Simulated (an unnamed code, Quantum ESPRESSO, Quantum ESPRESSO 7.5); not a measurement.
**Ballistic transmission: C2 chain between two Pt chains**

Wanted: the transmission near the Fermi level and the conductance of this junction: C2 chain between two Pt chains.

Method: plane-wave DFT, PBE, GBRV ultrasoft pseudopotentials (cross-check by the unnamed code with PAW datasets), in Quantum ESPRESSO 7.5.

## (1) The structure

The cell holds 16 atoms: 14 Pt and 2 C. Cell: a = 7.500 Å, b = 7.500 Å, c = 36.061 Å, α = 90.0°, β = 90.0°, γ = 90.0°. Regions: left lead, 7 atoms (7 Pt); channel, 2 atoms (2 C); right lead, 7 atoms (7 Pt). Vacuum lies along a and b. The structure is stacked along c, and the current runs across the ab planes.

## (2) Ground state

One periodic cell holds a stretch of lead, the junction and more lead; the atoms stay as built.

scf.in reads:

```
&control
  prefix = 'scf'
  outdir = './out'
  pseudo_dir = './pseudo'
  calculation = 'scf'
  tprnfor = .true.
/
&system
  ibrav = 0
  nat = 16
  ntyp = 2
  ecutwfc = 34
  ecutrho = 170
  occupations = 'smearing'
  smearing = 'mv'
  degauss = 0.01
/
&electrons
  conv_thr = 1e-07
  mixing_beta = 0.25
  electron_maxstep = 120
  mixing_mode = 'local-TF'
/
ATOMIC_SPECIES
  Pt  195.0840  pt_pbe_v1.4.uspp.F.UPF
  C   12.0110  c_pbe_v1.2.uspp.F.UPF
CELL_PARAMETERS angstrom
  7.50000000000000 0.00000000000000 0.00000000000000
  0.00000000000000 7.50000000000000 0.00000000000000
  0.00000000000000 0.00000000000000 36.06140000000000
ATOMIC_POSITIONS crystal
  Pt  0.500000000000 0.500000000000 0.000000000000
  Pt  0.500000000000 0.500000000000 0.066553156561
  Pt  0.500000000000 0.500000000000 0.133106313122
  Pt  0.500000000000 0.500000000000 0.199659469682
  Pt  0.500000000000 0.500000000000 0.266212626243
  Pt  0.500000000000 0.500000000000 0.332765782804
  Pt  0.500000000000 0.500000000000 0.399318939365
  C   0.500000000000 0.500000000000 0.449669175351
  C   0.500000000000 0.500000000000 0.483777668088
  Pt  0.500000000000 0.500000000000 0.534127904075
  Pt  0.500000000000 0.500000000000 0.600681060635
  Pt  0.500000000000 0.500000000000 0.667234217196
  Pt  0.500000000000 0.500000000000 0.733787373757
  Pt  0.500000000000 0.500000000000 0.800340530318
  Pt  0.500000000000 0.500000000000 0.866893686878
  Pt  0.500000000000 0.500000000000 0.933446843439
K_POINTS automatic
  1 1 3 0 0 0
```

The run is started by

```
> OMP_NUM_THREADS=1 mpirun -n 4 pw.x -nk 1 -in scf.in > scf.out
```

Output:

```text
Program PWSCF v.7.5 starts
[citation notice left out]

     Parallel version (MPI & OpenMP), running on       4 processor cores
     Number of MPI processes:                 4
     Threads/MPI process:                     1

     MPI processes distributed on     1 nodes
[...]
Current dimensions of program PWSCF are:
     Max number of different atomic species (ntypx) = 10
     Max number of k-points (npk) =  40000
     Max angular momentum in pseudopotentials (lmaxx) =  4
     Message from routine setup:
     using ibrav=0 with symmetry is DISCOURAGED, use correct ibrav instead

     R & G space division:  proc/nbgrp/npool/nimage =       4
     Subspace diagonalization in iterative solution of the eigenvalue problem:
     a serial algorithm will be used

     Parallelization info
     --------------------
     sticks:   dense  smooth     PW     G-vecs:    dense   smooth      PW
     Min         677     544    138               128093    91666   11636
     Max         678     545    139               128120    91681   11649
     Sum        2709    2177    553               512407   366685   46567

     Using Slab Decomposition

     bravais-lattice index     =            0
     lattice parameter (alat)  =      14.1729  a.u.
     unit-cell volume          =   13688.6844 (a.u.)^3
     number of atoms/cell      =           16
     number of atomic types    =            2
     number of electrons       =       232.00
     number of Kohn-Sham states=          139
     kinetic-energy cutoff     =      34.0000  Ry
     charge density cutoff     =     170.0000  Ry
     scf convergence threshold =      1.0E-07
     mixing beta               =       0.2500
     number of iterations used =            8  local-TF  mixing
     Exchange-correlation= SLA  PW   PBE  PBE
                           (   1   4   3   4   0   0   0)

     celldm(1)=  14.172946  celldm(2)=   0.000000  celldm(3)=   0.000000
     celldm(4)=   0.000000  celldm(5)=   0.000000  celldm(6)=   0.000000

     crystal axes: (cart. coord. in units of alat)
               a(1) = (   1.000000   0.000000   0.000000 )
               a(2) = (   0.000000   1.000000   0.000000 )
               a(3) = (   0.000000   0.000000   4.808187 )

     reciprocal axes: (cart. coord. in units 2 pi/alat)
               b(1) = (  1.000000  0.000000  0.000000 )
               b(2) = (  0.000000  1.000000  0.000000 )
               b(3) = (  0.000000  0.000000  0.207979 )

     PseudoPot. # 1 for Pt read from file:
     ./pseudo/pt_pbe_v1.4.uspp.F.UPF
     Pseudo is Ultrasoft + core correction, Zval = 16.0
     Generated by new atomic code, or converted to UPF format
     Using radial grid of  985 points,  6 beta functions with:
                l(1) =   0
                l(2) =   0
                l(3) =   1
                l(4) =   1
                l(5) =   2
                l(6) =   2
     Q(r) pseudized with  8 coefficients,  rinner =    1.300   1.300   1.300
                                                       1.300   1.300

     PseudoPot. # 2 for C  read from file:
     ./pseudo/c_pbe_v1.2.uspp.F.UPF
     Pseudo is Ultrasoft + core correction, Zval =  4.0
     Generated by new atomic code, or converted to UPF format
     Using radial grid of  721 points,  4 beta functions with:
                l(1) =   0
                l(2) =   0
                l(3) =   1
                l(4) =   1
     Q(r) pseudized with  8 coefficients,  rinner =    1.100   1.100   1.100

     atomic species   valence    mass     pseudopotential
     Pt               16.00   195.08400     Pt( 1.00)
     C                 4.00    12.01100     C ( 1.00)

      8 Sym. Ops. (no inversion) found

   Cartesian axes

     site n.     atom                  positions (alat units)
         1        Pt     tau(   1) = (   0.5000000   0.5000000   0.0000000  )
         2        Pt     tau(   2) = (   0.5000000   0.5000000   0.3200000  )
         3        Pt     tau(   3) = (   0.5000000   0.5000000   0.6400000  )
         4        Pt     tau(   4) = (   0.5000000   0.5000000   0.9600000  )
         5        Pt     tau(   5) = (   0.5000000   0.5000000   1.2800000  )
         6        Pt     tau(   6) = (   0.5000000   0.5000000   1.6000000  )
         7        Pt     tau(   7) = (   0.5000000   0.5000000   1.9200000  )
         8        C      tau(   8) = (   0.5000000   0.5000000   2.1620933  )
         9        C      tau(   9) = (   0.5000000   0.5000000   2.3260933  )
        10        Pt     tau(  10) = (   0.5000000   0.5000000   2.5681867  )
        11        Pt     tau(  11) = (   0.5000000   0.5000000   2.8881867  )
        12        Pt     tau(  12) = (   0.5000000   0.5000000   3.2081867  )
        13        Pt     tau(  13) = (   0.5000000   0.5000000   3.5281867  )
        14        Pt     tau(  14) = (   0.5000000   0.5000000   3.8481867  )
        15        Pt     tau(  15) = (   0.5000000   0.5000000   4.1681867  )
        16        Pt     tau(  16) = (   0.5000000   0.5000000   4.4881867  )

     number of k points=     2  Marzari-Vanderbilt smearing, width (Ry)=  0.0100
                       cart. coord. in units 2pi/alat
        k(    1) = (   0.0000000   0.0000000   0.0000000), wk =   0.6666667
        k(    2) = (   0.0000000   0.0000000   0.0693262), wk =   1.3333333

     Dense  grid:   512407 G-vectors     FFT dimensions: (  60,  60, 288)

     Smooth grid:   366685 G-vectors     FFT dimensions: (  54,  54, 256)

     Estimated max dynamical RAM per process >     639.32 MB

     Estimated total dynamical RAM >       2.50 GB

     Initial potential from superposition of free atoms

     starting charge     224.9998, renormalised to     232.0000

     negative rho (up, down):  2.769E+00 0.000E+00
     Starting wfcs are  176 randomized atomic wfcs

     total cpu time spent up to now is        5.2 secs

     per-process dynamical memory:   176.0 Mb

     Self-consistent Calculation

     iteration #  1     ecut=    34.00 Ry     beta= 0.25
     Davidson diagonalization with overlap
     ethr =  1.00E-02,  avg # of iterations =  2.0

     negative rho (up, down):  3.038E+00 0.000E+00

     total cpu time spent up to now is       17.7 secs

     total energy              =   -2971.70004483 Ry
     estimated scf accuracy    <     113.15117675 Ry

     iteration #  2     ecut=    34.00 Ry     beta= 0.25
[...]
negative rho (up, down):  3.291E+00 0.000E+00

[...]
total energy              =   -2970.05968623 Ry
     estimated scf accuracy    <      24.96182579 Ry

[...]
estimated scf accuracy    <       0.00780552 Ry

     iteration # 12     ecut=    34.00 Ry     beta= 0.25
[...]
negative rho (up, down):  2.532E+00 0.000E+00

[...]
total energy              =   -2969.73494797 Ry
     estimated scf accuracy    <       0.00145452 Ry

     iteration # 13     ecut=    34.00 Ry     beta= 0.25
[...]
negative rho (up, down):  2.517E+00 0.000E+00

[...]
total energy              =   -2969.73454331 Ry
     estimated scf accuracy    <       0.00072046 Ry

     iteration # 14     ecut=    34.00 Ry     beta= 0.25
[...]
negative rho (up, down):  2.509E+00 0.000E+00

[...]
total energy              =   -2969.73442359 Ry
     estimated scf accuracy    <       0.00041269 Ry

     iteration # 15     ecut=    34.00 Ry     beta= 0.25
[...]
negative rho (up, down):  2.511E+00 0.000E+00

[...]
total energy              =   -2969.73446880 Ry
     estimated scf accuracy    <       0.00020617 Ry

     iteration # 16     ecut=    34.00 Ry     beta= 0.25
[...]
negative rho (up, down):  2.513E+00 0.000E+00

[...]
total energy              =   -2969.73452037 Ry
     estimated scf accuracy    <       0.00013208 Ry

     iteration # 17     ecut=    34.00 Ry     beta= 0.25
[...]
negative rho (up, down):  2.514E+00 0.000E+00

[...]
total energy              =   -2969.73453411 Ry
     estimated scf accuracy    <       0.00001665 Ry

     iteration # 18     ecut=    34.00 Ry     beta= 0.25
[...]
negative rho (up, down):  2.514E+00 0.000E+00

[...]
total energy              =   -2969.73454020 Ry
     estimated scf accuracy    <       0.00000436 Ry

     iteration # 19     ecut=    34.00 Ry     beta= 0.25
[...]
negative rho (up, down):  2.513E+00 0.000E+00

[...]
total energy              =   -2969.73454648 Ry
     estimated scf accuracy    <       0.00000183 Ry

     iteration # 20     ecut=    34.00 Ry     beta= 0.25
[...]
negative rho (up, down):  2.513E+00 0.000E+00

[...]
total energy              =   -2969.73455006 Ry
     estimated scf accuracy    <       0.00000100 Ry

     iteration # 21     ecut=    34.00 Ry     beta= 0.25
[...]
negative rho (up, down):  2.513E+00 0.000E+00

[...]
total energy              =   -2969.73455051 Ry
     estimated scf accuracy    <       0.00000046 Ry

     iteration # 22     ecut=    34.00 Ry     beta= 0.25
[...]
negative rho (up, down):  2.513E+00 0.000E+00

[...]
End of self-consistent calculation

          k = 0.0000 0.0000 0.0000 ( 45855 PWs)   bands (ev):

   -55.9940 -55.9720 -55.9368 -55.9005 -55.7992 -55.6940 -55.5835 -55.4600
   -55.3320 -55.2195 -55.1157 -55.0033 -54.9553 -54.9271 -54.5171 -54.5171
   -54.5159 -54.5159 -54.5039 -54.5039 -54.5038 -54.5038 -54.4685 -54.4685
   -54.4626 -54.4626 -54.4492 -54.4492 -54.4476 -54.4476 -54.4119 -54.4119
   -54.3867 -54.3867 -54.3863 -54.3863 -54.3633 -54.3633 -54.3623 -54.3623
   -54.3613 -54.3613 -17.0140 -11.2545 -10.0538  -9.5262  -9.2557  -8.6301
    -8.1441  -7.2260  -7.1772  -7.1772  -6.9255  -6.9255  -6.8726  -6.8726
    -6.5469  -6.5469  -6.5219  -6.5219  -6.5218  -5.9467  -5.9467  -5.9072
    -5.9072  -5.4124  -5.1635  -5.1635  -5.0672  -5.0672  -4.7579  -4.7342
    -4.6802  -4.6093  -4.6047  -4.5909  -4.5785  -4.5740  -4.5190  -4.5148
    -4.4751  -4.4712  -4.4680  -4.3575  -4.3538  -4.2603  -4.2589  -4.2571
    -4.2093  -4.2093  -4.1714  -4.1685  -4.1390  -4.1390  -4.0719  -4.0695
    -4.0354  -3.9513  -3.9491  -3.9168  -3.8398  -3.8381  -3.7853  -3.7838
    -3.7119  -3.6873  -3.6861  -3.6513  -3.6402  -3.6392  -3.6061  -3.6051
    -3.2871  -3.2570  -3.2334  -3.2334  -3.2090  -3.2090  -3.0799  -3.0278
    -2.9059  -2.5166  -2.5166  -2.5061  -2.5061  -2.3464  -1.5606  -0.3354
     0.5832   0.6070   0.6070   0.6126   0.6126   1.1934   1.1935   1.2356
     1.2356   1.4910   2.0198

          k = 0.0000 0.0000 0.0693 ( 45806 PWs)   bands (ev):

   -55.9940 -55.9720 -55.9368 -55.9005 -55.7992 -55.6940 -55.5835 -55.4599
   -55.3320 -55.2195 -55.1157 -55.0033 -54.9553 -54.9270 -54.5171 -54.5171
   -54.5159 -54.5159 -54.5038 -54.5038 -54.5038 -54.5038 -54.4685 -54.4685
   -54.4626 -54.4626 -54.4492 -54.4492 -54.4476 -54.4476 -54.4119 -54.4119
   -54.3867 -54.3867 -54.3863 -54.3863 -54.3633 -54.3633 -54.3623 -54.3623
   -54.3613 -54.3613 -17.0140 -11.2545 -10.0516  -9.5535  -9.1927  -8.7262
    -8.0272  -7.3514  -7.1765  -7.1765  -6.9519  -6.9519  -6.8088  -6.8088
    -6.6823  -6.6823  -6.3921  -6.3569  -6.3569  -6.1541  -6.1541  -5.6810
    -5.6810  -5.5473  -5.4019  -5.4019  -4.8137  -4.8137  -4.7579  -4.6998
    -4.6092  -4.6046  -4.5997  -4.5786  -4.5741  -4.5724  -4.5188  -4.5145
    -4.4926  -4.4926  -4.4755  -4.4715  -4.4689  -4.3570  -4.3534  -4.2677
    -4.2612  -4.2579  -4.1703  -4.1674  -4.0729  -4.0705  -4.0390  -4.0066
    -3.9503  -3.9482  -3.8525  -3.8525  -3.8411  -3.8393  -3.7841  -3.7827
    -3.7125  -3.6878  -3.6866  -3.6399  -3.6389  -3.6062  -3.6052  -3.5834
    -3.5252  -3.5252  -3.3358  -3.2814  -3.0334  -2.9917  -2.9388  -2.9388
    -2.8872  -2.6941  -2.6941  -2.4619  -2.4114  -2.4114  -1.4443  -0.4398
     0.5238   0.5238   0.6625   0.7661   0.7661   0.9739   0.9739   1.4590
     1.4735   1.4736   1.7651

     the Fermi energy is    -3.1891 ev

!    total energy              =   -2969.73455084 Ry
     estimated scf accuracy    <       0.00000007 Ry
     smearing contrib. (-TS)   =      -0.00275008 Ry
     internal energy E=F+TS    =   -2969.73180077 Ry

     The total energy is F=E-TS. E is the sum of the following terms:
     one-electron contribution =   -3496.81594946 Ry
     hartree contribution      =    1752.17727499 Ry
     xc contribution           =    -800.54297003 Ry
     ewald contribution        =    -424.55015626 Ry

     convergence has been achieved in  22 iterations

     negative rho (up, down):  2.513E+00 0.000E+00

     Forces acting on atoms (cartesian axes, Ry/au):

     atom    1 type  1   force =     0.00000000    0.00000000   -0.00013555
     atom    2 type  1   force =     0.00000000    0.00000000    0.00194131
     atom    3 type  1   force =     0.00000000    0.00000000    0.00208616
     atom    4 type  1   force =     0.00000000    0.00000000   -0.00148525
     atom    5 type  1   force =     0.00000000    0.00000000   -0.01374760
     atom    6 type  1   force =     0.00000000    0.00000000   -0.00995661
     atom    7 type  1   force =     0.00000000    0.00000000   -0.01854435
     atom    8 type  2   force =     0.00000000    0.00000000   -0.18678573
     atom    9 type  2   force =     0.00000000    0.00000000    0.18665373
     atom   10 type  1   force =     0.00000000    0.00000000    0.01856594
     atom   11 type  1   force =     0.00000000    0.00000000    0.00998475
     atom   12 type  1   force =     0.00000000    0.00000000    0.01376663
     atom   13 type  1   force =     0.00000000    0.00000000    0.00150480
     atom   14 type  1   force =     0.00000000    0.00000000   -0.00207539
     atom   15 type  1   force =     0.00000000    0.00000000   -0.00192619
     atom   16 type  1   force =     0.00000000    0.00000000    0.00015336

     Total force =     0.266487     Total SCF correction =     0.000879

[...]
=------------------------------------------------------------------------------=
   JOB DONE.
=------------------------------------------------------------------------------=
```

Run time: 4.2 min. Hardware: 4 MPI ranks of Arm Neoverse V1, shared host; peak memory 2.5 GiB; 17 min of CPU time.

Numbers from this step:

* free energy: -40405.2970 eV
* Fermi energy: -3.189 eV

The program's own clock; routines nest. Time by routine:

| routine | wall time (s) | calls |
| --- | --- | --- |
| PWSCF | 249.3 | 1 |
| electrons | 241.6 | 1 |
| c_bands | 177.8 | 22 |
| cegterg | 175.3 | 44 |
| h_psi | 100.7 | 182 |
| fftw | 78.95 | 32760 |
| vloc_psi | 68.16 | 182 |
| sum_band | 35.79 | 22 |
| calbec | 24.38 | 234 |
| h_psi:calbec | 15.92 | 182 |
| add_vuspsi | 15.65 | 182 |
| s_psi | 15.63 | 182 |
| mix_rho | 14.19 | 22 |
| newd | 12.01 | 23 |

The run needed 22 iterations to bring the estimated error under 1e-07 Ry; the largest force on any atom, held or free, is 4.80 eV/Å.

(Part 1 of 4 ends here.)

[Logs are printed without paths, hosts, clocks, repeated set-up lines and the standing remarks that a program may print on its own settings, such as how far it seeks lower states.]

[Hosts, paths, dates, database ids (printed as entryN), source tags and the programs' standing remarks are cut or masked in the printed files.]

[Maps of the electrostatic potential energy from the unnamed code leave out the sawtooth potential of an applied field or a dipole correction, so their vacuum need not be flat; planar profiles and work functions include it.]
